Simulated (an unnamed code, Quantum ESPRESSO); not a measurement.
# Ca(111), 5 layers: capacitance across a vacuum gap, part 2 of 5

Wanted: the capacitance of Ca(111), 5 layers by the effective screening medium.

Quantum ESPRESSO 7.5; plane-wave DFT, PBE, GBRV ultrasoft pseudopotentials; geometry by the unnamed code with PAW datasets.

So far. Step 2 (Geometry from the unnamed code):  Held were the atoms numbered 1, 2 and 3; the forces quoted are those on the free ones.

### Step 3. SCF with pw.x: charge -0.0404 e

ESM with bc3 puts vacuum below and a metal electrode at the cell's upper end, z = c/2, which holds the counter charge and sets the zero of potential. tot_charge counts missing electrons, so a negative value adds electrons. The energies and forces that the log prints for charged cells are not used here.

Level of this step: plane-wave DFT, PBE, GBRV ultrasoft pseudopotentials (Quantum ESPRESSO 7.5).

Contents of q0.in:

```
&control
  prefix = 'q0'
  outdir = './out'
  pseudo_dir = './pseudo'
  calculation = 'scf'
  tprnfor = .true.
/
&system
  ibrav = 0
  nat = 5
  ntyp = 1
  ecutwfc = 40
  ecutrho = 200
  occupations = 'smearing'
  smearing = 'mv'
  degauss = 0.02
  assume_isolated = 'esm'
  esm_bc = 'bc3'
  tot_charge = -0.0404
/
&electrons
  conv_thr = 1e-08
  mixing_beta = 0.4
  electron_maxstep = 120
  mixing_mode = 'local-TF'
/
ATOMIC_SPECIES
  Ca  40.0780  ca_pbe_v1.uspp.F.UPF
CELL_PARAMETERS angstrom
  3.94565583902055 0.00000000000000 0.00000000000000
  1.97282791951028 3.41703819118220 0.00000000000000
  0.00000000000000 0.00000000000000 27.88645800830000
ATOMIC_POSITIONS crystal
  Ca  0.666666666667 0.666666666667 -0.210605955504
  Ca  0.000000000000 0.000000000000 -0.095079828104
  Ca  0.333333333333 0.333333333333 0.020446299396
  Ca  0.666666666667 0.666666666667 0.134705246001
  Ca  0.000000000000 -0.000000000000 0.246465654850
K_POINTS automatic
  6 6 1 0 0 0
```

Command:

```sh
$ OMP_NUM_THREADS=1 mpirun -n 4 pw.x -nk 2 -in q0.in > q0.out
```

Output:

```text
Program PWSCF v.7.5 starts
[citation notice left out]

     Parallel version (MPI & OpenMP), running on       4 processor cores
     Number of MPI processes:                 4
     Threads/MPI process:                     1

     MPI processes distributed on     1 nodes
[...]
Current dimensions of program PWSCF are:
     Max number of different atomic species (ntypx) = 10
     Max number of k-points (npk) =  40000
     Max angular momentum in pseudopotentials (lmaxx) =  4
     Message from routine setup:
     using ibrav=0 with symmetry is DISCOURAGED, use correct ibrav instead

     K-points division:     npool     =       2
     R & G space division:  proc/nbgrp/npool/nimage =       2
     Subspace diagonalization in iterative solution of the eigenvalue problem:
     a serial algorithm will be used

     Parallelization info
     --------------------
     sticks:   dense  smooth     PW     G-vecs:    dense   smooth      PW
     Min         384     297     93                60590    43129    7043
     Max         385     298     94                60595    43154    7058
     Sum         769     595    187               121185    86283   14101

     Using Slab Decomposition

     bravais-lattice index     =            0
     lattice parameter (alat)  =       7.4562  a.u.
     unit-cell volume          =    2537.2251 (a.u.)^3
     number of atoms/cell      =            5
     number of atomic types    =            1
     number of electrons       =        50.04
     number of Kohn-Sham states=           30
     kinetic-energy cutoff     =      40.0000  Ry
     charge density cutoff     =     200.0000  Ry
     scf convergence threshold =      1.0E-08
     mixing beta               =       0.4000
     number of iterations used =            8  local-TF  mixing
     Exchange-correlation= SLA  PW   PBE  PBE
                           (   1   4   3   4   0   0   0)

     Effective Screening Medium Method
     =================================
     Boundary Conditions: Vacuum-Slab-Metal
     total charge in unit cell        =  -0.0404
     grid points for fit at edges     =        4

     celldm(1)=   7.456209  celldm(2)=   0.000000  celldm(3)=   0.000000
     celldm(4)=   0.000000  celldm(5)=   0.000000  celldm(6)=   0.000000

     crystal axes: (cart. coord. in units of alat)
               a(1) = (   1.000000   0.000000   0.000000 )
               a(2) = (   0.500000   0.866025   0.000000 )
               a(3) = (   0.000000   0.000000   7.067636 )

     reciprocal axes: (cart. coord. in units 2 pi/alat)
               b(1) = (  1.000000 -0.577350  0.000000 )
               b(2) = (  0.000000  1.154701  0.000000 )
               b(3) = (  0.000000  0.000000  0.141490 )

     PseudoPot. # 1 for Ca read from file:
     ./pseudo/ca_pbe_v1.uspp.F.UPF
     Pseudo is Ultrasoft + core correction, Zval = 10.0
     Generated by new atomic code, or converted to UPF format
     Using radial grid of  845 points,  6 beta functions with:
                l(1) =   0
                l(2) =   0
                l(3) =   1
                l(4) =   1
                l(5) =   2
                l(6) =   2
     Q(r) pseudized with  8 coefficients,  rinner =    1.500   1.500   1.500
                                                       1.500   1.500

     atomic species   valence    mass     pseudopotential
     Ca               10.00    40.07800     Ca( 1.00)

      6 Sym. Ops. (no inversion) found

   Cartesian axes

     site n.     atom                  positions (alat units)
         1        Ca     tau(   1) = (   1.0000000   0.5773503  -1.4884862  )
         2        Ca     tau(   2) = (   0.0000000   0.0000000  -0.6719896  )
         3        Ca     tau(   3) = (   0.5000000   0.2886751   0.1445070  )
         4        Ca     tau(   4) = (   1.0000000   0.5773503   0.9520476  )
         5        Ca     tau(   5) = (   0.0000000   0.0000000   1.7419295  )

     number of k points=     7  Marzari-Vanderbilt smearing, width (Ry)=  0.0200
                       cart. coord. in units 2pi/alat
        k(    1) = (   0.0000000   0.0000000   0.0000000), wk =   0.0555556
        k(    2) = (   0.0000000   0.1924501   0.0000000), wk =   0.3333333
        k(    3) = (   0.0000000   0.3849002   0.0000000), wk =   0.3333333
        k(    4) = (   0.0000000  -0.5773503   0.0000000), wk =   0.1666667
        k(    5) = (   0.1666667   0.2886751   0.0000000), wk =   0.3333333
        k(    6) = (   0.1666667  -0.6735753   0.0000000), wk =   0.6666667
        k(    7) = (   0.3333333  -0.5773503   0.0000000), wk =   0.1111111

     Dense  grid:   121185 G-vectors     FFT dimensions: (  36,  36, 240)

     Smooth grid:    86283 G-vectors     FFT dimensions: (  30,  30, 216)

     Initial potential from superposition of free atoms

     starting charge      49.9727, renormalised to      50.0404

     negative rho (up, down):  1.746E-05 0.000E+00
     Starting wfcs are   50 randomized atomic wfcs

     Self-consistent Calculation

     iteration #  1     ecut=    40.00 Ry     beta= 0.40
     Davidson diagonalization with overlap
     ethr =  1.00E-02,  avg # of iterations =  1.0

     negative rho (up, down):  1.340E-03 0.000E+00

     total energy              =    -374.12572579 Ry
     estimated scf accuracy    <      23.91621727 Ry

     iteration #  2     ecut=    40.00 Ry     beta= 0.40
[...]
negative rho (up, down):  7.615E-05 0.000E+00

[...]
total energy              =    -374.31159733 Ry
     estimated scf accuracy    <       2.81402756 Ry

     iteration #  3     ecut=    40.00 Ry     beta= 0.40
[...]
total energy              =    -374.21855821 Ry
     estimated scf accuracy    <       1.44662304 Ry

     iteration #  4     ecut=    40.00 Ry     beta= 0.40
[...]
negative rho (up, down):  1.552E-08 0.000E+00

[...]
total energy              =    -374.39339686 Ry
     estimated scf accuracy    <       0.88913460 Ry

     iteration #  5     ecut=    40.00 Ry     beta= 0.40
[...]
total energy              =    -374.20746459 Ry
     estimated scf accuracy    <       1.27380639 Ry

[...]
iteration #  8     ecut=    40.00 Ry     beta= 0.40
[...]
total energy              =    -374.60017578 Ry
     estimated scf accuracy    <       2.48294456 Ry

     iteration #  9     ecut=    40.00 Ry     beta= 0.40
[...]
total energy              =    -374.55680001 Ry
     estimated scf accuracy    <       1.79660689 Ry

     iteration # 10     ecut=    40.00 Ry     beta= 0.40
[...]
total energy              =    -374.50272377 Ry
     estimated scf accuracy    <       1.04240496 Ry

     iteration # 11     ecut=    40.00 Ry     beta= 0.40
[...]
negative rho (up, down):  1.346E-07 0.000E+00

[...]
total energy              =    -374.50857067 Ry
     estimated scf accuracy    <       0.08594623 Ry

     iteration # 12     ecut=    40.00 Ry     beta= 0.40
[...]
c_bands:  2 eigenvalues not converged
     c_bands:  1 eigenvalues not converged
     c_bands:  1 eigenvalues not converged
[...]
negative rho (up, down):  4.843E-06 0.000E+00

[...]
total energy              =    -374.66452248 Ry
     estimated scf accuracy    <       3.81045244 Ry

[... 30 further iterations ...]
     iteration # 43     ecut=    40.00 Ry     beta= 0.40
[...]
total energy              =    -374.57393904 Ry
     estimated scf accuracy    <       0.00001097 Ry

     iteration # 44     ecut=    40.00 Ry     beta= 0.40
[...]
total energy              =    -374.57386787 Ry
     estimated scf accuracy    <       0.00000487 Ry

     iteration # 45     ecut=    40.00 Ry     beta= 0.40
[...]
negative rho (up, down):  1.904E-08 0.000E+00

[...]
total energy              =    -374.57383930 Ry
     estimated scf accuracy    <       0.00000087 Ry

     iteration # 46     ecut=    40.00 Ry     beta= 0.40
[...]
c_bands:  1 eigenvalues not converged
[...]
negative rho (up, down):  4.680E-08 0.000E+00

[...]
total energy              =    -374.57378165 Ry
     estimated scf accuracy    <       0.00000044 Ry

     iteration # 47     ecut=    40.00 Ry     beta= 0.40
[...]
c_bands:  1 eigenvalues not converged
[...]
negative rho (up, down):  2.101E-06 0.000E+00

[...]
total energy              =    -374.57361659 Ry
     estimated scf accuracy    <       0.00000044 Ry

     iteration # 48     ecut=    40.00 Ry     beta= 0.40
[...]
c_bands:  1 eigenvalues not converged
[...]
negative rho (up, down):  1.342E-06 0.000E+00

[...]
total energy              =    -374.57360302 Ry
     estimated scf accuracy    <       0.00000053 Ry

     iteration # 49     ecut=    40.00 Ry     beta= 0.40
[...]
negative rho (up, down):  1.173E-06 0.000E+00

[...]
total energy              =    -374.57356699 Ry
     estimated scf accuracy    <       0.00000002 Ry

     iteration # 50     ecut=    40.00 Ry     beta= 0.40
[...]
c_bands:  1 eigenvalues not converged
     c_bands:  1 eigenvalues not converged
     c_bands:  3 eigenvalues not converged
     c_bands:  5 eigenvalues not converged
[...]
negative rho (up, down):  1.125E-06 0.000E+00

[...]
total energy              =    -374.57357842 Ry
     estimated scf accuracy    <       0.00000004 Ry

     iteration # 51     ecut=    40.00 Ry     beta= 0.40
[...]
c_bands:  1 eigenvalues not converged
[...]
negative rho (up, down):  1.251E-06 0.000E+00

[...]
total energy              =    -374.57357336 Ry
     estimated scf accuracy    <       0.00000001 Ry

     iteration # 52     ecut=    40.00 Ry     beta= 0.40
[...]
negative rho (up, down):  1.487E-06 0.000E+00

[...]
End of self-consistent calculation

          k = 0.0000 0.0000 0.0000 ( 10853 PWs)   bands (ev):

   -43.2226 -43.1628 -42.8278 -42.8048 -42.7583 -24.2529 -24.1946 -24.1203
   -24.1203 -24.0638 -24.0638 -23.8408 -23.7874 -23.7580 -23.7580 -23.7360
   -23.7360 -23.7293 -23.6900 -23.6900  -4.6120  -4.2851  -3.7055  -2.9539
    -2.1693  -0.8518  -0.4861  -0.0101   0.4621   0.9449

          k = 0.0000 0.1925 0.0000 ( 10909 PWs)   bands (ev):

   -43.2207 -43.1608 -42.8258 -42.8028 -42.7564 -24.2496 -24.1911 -24.1437
   -24.1259 -24.0874 -24.0695 -23.8344 -23.7917 -23.7776 -23.7641 -23.7585
   -23.7416 -23.7290 -23.7120 -23.6955  -4.2083  -3.8892  -3.3206  -2.5803
    -1.8013  -0.7479  -0.3060   0.1103   0.4912   0.8628

          k = 0.0000 0.3849 0.0000 ( 10855 PWs)   bands (ev):

   -43.2168 -43.1570 -42.8217 -42.7990 -42.7526 -24.2430 -24.1899 -24.1841
   -24.1371 -24.1341 -24.0807 -23.8342 -23.8254 -23.8025 -23.7806 -23.7761
   -23.7527 -23.7527 -23.7299 -23.7065  -3.0946  -2.8107  -2.2979  -1.6337
    -0.9393  -0.5184  -0.1499  -0.0021   0.0208   0.1469

          k = 0.0000-0.5774 0.0000 ( 10760 PWs)   bands (ev):

   -43.2149 -43.1550 -42.8197 -42.7971 -42.7507 -24.2397 -24.2128 -24.1807
   -24.1572 -24.1427 -24.0864 -23.8552 -23.8409 -23.8035 -23.7914 -23.7821
   -23.7626 -23.7582 -23.7323 -23.7119  -1.7029  -1.6188  -1.4536  -1.3182
    -1.2129  -0.8046  -0.5449  -0.2820  -0.1552  -0.0331

          k = 0.1667 0.2887 0.0000 ( 10873 PWs)   bands (ev):

   -43.2178 -43.1579 -42.8227 -42.8000 -42.7535 -24.2446 -24.1859 -24.1740
   -24.1387 -24.1181 -24.0824 -23.8275 -23.8134 -23.7978 -23.7756 -23.7747
   -23.7566 -23.7400 -23.7283 -23.7081  -3.4456  -3.1463  -2.6074  -1.9044
    -1.1632  -0.5519  -0.0468   0.1418   0.2975   0.4016

          k = 0.1667-0.6736 0.0000 ( 10802 PWs)   bands (ev):

   -43.2149 -43.1550 -42.8197 -42.7971 -42.7507 -24.2396 -24.2011 -24.1807
   -24.1547 -24.1453 -24.0985 -23.8434 -23.8306 -23.8033 -23.7941 -23.7851
   -23.7701 -23.7575 -23.7316 -23.7229  -2.1169  -1.8802  -1.4489  -0.9344
    -0.6930  -0.5727  -0.3800  -0.1908  -0.0827   0.0113

[...]
the Fermi energy is    -0.7015 ev

!    total energy              =    -374.57355285 Ry
     estimated scf accuracy    <          3.3E-09 Ry
     smearing contrib. (-TS)   =      -0.00551762 Ry
     internal energy E=F+TS    =    -374.56803522 Ry

     The total energy is F=E-TS. E is the sum of the following terms:
     one-electron contribution =  -26818.80757683 Ry
     hartree contribution      =   13400.24314047 Ry
     xc contribution           =     -58.80497563 Ry
     ewald contribution        =   13102.80137676 Ry

     convergence has been achieved in  52 iterations

     negative rho (up, down):  1.487E-06 0.000E+00

     Forces acting on atoms (cartesian axes, Ry/au):

     atom    1 type  1   force =     0.00000000    0.00000000    0.00277288
     atom    2 type  1   force =     0.00000000    0.00000000   -0.00174346
     atom    3 type  1   force =     0.00000000    0.00000000   -0.00127480
     atom    4 type  1   force =     0.00000000    0.00000000   -0.00087192
     atom    5 type  1   force =     0.00000000    0.00000000    0.00132911

     Total force =     0.003858     Total SCF correction =     0.000144

[...]
=------------------------------------------------------------------------------=
   JOB DONE.
=------------------------------------------------------------------------------=
[...]
```

This step gave:

```
Fermi energy                                                   : -0.7015 eV
vacuum line at the lower end of the cell, over the Fermi level : 2.986 eV
slope of the potential above                                   : -0.5399 eV/Å
vacuum line at the upper end of the cell, over the Fermi level : 0.7022 eV
```

Electrostatic potential energy of an electron; zero at the Fermi level. Potential energy, planar mean against z:

```csv
z (Å),"potential energy, planar mean (eV)"
-13,2.99
-12,2.99
-11,2.98
-10,2.97
-9,2.90
-8,2.42
-7,-0.0702
-6,-11.1
-5,-1.02
-4,1.30
-3,-8.26
-2,-3.47
-1,1.66
0,-4.69
1,-7.01
2,1.48
3,-2.18
4,-9.69
5,0.951
6,-1.07
7,-11.0
8,-0.0162
9,2.44
10,2.62
11,2.25
12,1.74
13,1.21
```

Routines nest. By routine:

```csv
routine,calls
PWSCF,1
electrons,1
c_bands,52
cegterg,212
h_psi,1483
fftw,40192
vloc_psi,1483
sum_band,52
mix_rho,52
newd,53
ffts,4162
calbec,1707
add_vuspsi,1483
h_psi:calbec,1483
```

The run needed 52 iterations to bring the estimated error under 1e-08 Ry.

Inside the slab this potential holds the local part of the pseudopotentials, which can be repulsive at the nuclei; only its value in the vacuum has a meaning of its own.

Gauss's law asks for a slope of 180.95 q/A = -0.542 eV/Å in the gap; the run gives -0.540.

### Step 4. Ground state: charge -0.0202 e

The charge is stepped; where the run before has converged, its density is the start.

q1.in is the input of step 3 with these lines changed:

```diff
@@ -1,3 +1,3 @@
 &control
-  prefix = 'q0'
+  prefix = 'q1'
   outdir = './out'
@@ -18,3 +18,3 @@
   esm_bc = 'bc3'
-  tot_charge = -0.0404
+  tot_charge = -0.0202
 /
@@ -25,2 +25,3 @@
   mixing_mode = 'local-TF'
+  startingpot = 'file'
 /
```

Command:

```sh
$ cp -r out/q0.save out/q1.save
$ OMP_NUM_THREADS=1 mpirun -n 4 pw.x -nk 2 -in q1.in > q1.out
```

Output:

```text
[banner, memory and clock lines left out]
Program PWSCF v.7.5 starts
[...]
Message from routine setup:
[...]
number of electrons       =        50.02
     number of Kohn-Sham states=           30
     kinetic-energy cutoff     =      40.0000  Ry
     charge density cutoff     =     200.0000  Ry
[...]
number of k points=     7  Marzari-Vanderbilt smearing, width (Ry)=  0.0200
[...]
Dense  grid:   121185 G-vectors     FFT dimensions: (  36,  36, 240)
[...]
The initial density is read from file :
[...]
negative rho (up, down):  1.486E-06 0.000E+00
     Starting wfcs are   50 randomized atomic wfcs
[...]
negative rho (up, down):  5.831E-04 0.000E+00
[...]
estimated scf accuracy    <       5.80874461 Ry
[...]
negative rho (up, down):  3.710E-04 0.000E+00
[...]
estimated scf accuracy    <       1.05736928 Ry
[...]
estimated scf accuracy    <       0.43542695 Ry
[...]
estimated scf accuracy    <       0.28279775 Ry
[...]
estimated scf accuracy    <       8.10613402 Ry
[...]
estimated scf accuracy    <       0.34653303 Ry
[...]
estimated scf accuracy    <       0.18902114 Ry
[...]
estimated scf accuracy    <       0.02944949 Ry
[...]
estimated scf accuracy    <       0.38693314 Ry
[...]
estimated scf accuracy    <       1.22571697 Ry
[...]
estimated scf accuracy    <       1.73745798 Ry
[...]
estimated scf accuracy    <       1.00726970 Ry
[...]
negative rho (up, down):  1.688E-06 0.000E+00
[...]
estimated scf accuracy    <       0.00000130 Ry
[...]
negative rho (up, down):  1.137E-06 0.000E+00
[...]
estimated scf accuracy    <       0.00000098 Ry
[...]
negative rho (up, down):  1.173E-06 0.000E+00
[...]
estimated scf accuracy    <       0.00000077 Ry
[...]
negative rho (up, down):  3.777E-06 0.000E+00
[...]
estimated scf accuracy    <       0.00000015 Ry
[...]
negative rho (up, down):  3.623E-06 0.000E+00
[...]
estimated scf accuracy    <       0.00000057 Ry
[...]
negative rho (up, down):  4.574E-06 0.000E+00
[...]
estimated scf accuracy    <       0.00000020 Ry
[...]
negative rho (up, down):  4.855E-06 0.000E+00
[...]
estimated scf accuracy    <       0.00000004 Ry
[...]
negative rho (up, down):  4.980E-06 0.000E+00
[...]
estimated scf accuracy    <       0.00000002 Ry
[...]
negative rho (up, down):  4.634E-06 0.000E+00
[...]
estimated scf accuracy    <       0.00000001 Ry
[...]
negative rho (up, down):  4.589E-06 0.000E+00
[...]
the Fermi energy is    -1.7758 ev
!    total energy              =    -374.57051489 Ry
     estimated scf accuracy    <          6.2E-09 Ry
     smearing contrib. (-TS)   =      -0.00550822 Ry
     internal energy E=F+TS    =    -374.56500667 Ry
[...]
one-electron contribution =  -26814.84961672 Ry
     hartree contribution      =   13396.28472337 Ry
     xc contribution           =     -58.80149008 Ry
     ewald contribution        =   13102.80137676 Ry
     convergence has been achieved in  53 iterations
     negative rho (up, down):  4.589E-06 0.000E+00
[...]
Total force =     0.003642     Total SCF correction =     0.000083
[...]
```

Numbers from this step:

* Fermi energy: -1.776 eV
* vacuum line at the lower end of the cell, over the Fermi level: 2.985 eV
* slope of the potential above: -0.2704 eV/Å
* vacuum line at the upper end of the cell, over the Fermi level: 1.776 eV

The electrode's potential over the Fermi level goes from 0.702 to 1.776 eV, the far face's from 2.986 to 2.985 eV.

[end of part 2 of 5]

[Logs are printed without paths, hosts, clocks, repeated set-up lines and the standing remarks that a program may print on its own settings, such as how far it seeks lower states.]

[Hosts, paths, dates, database ids (printed as entryN), source tags and the programs' standing remarks are cut or masked in the printed files.]

[Maps of the electrostatic potential energy from the unnamed code leave out the sawtooth potential of an applied field or a dipole correction, so their vacuum need not be flat; planar profiles and work functions include it.]
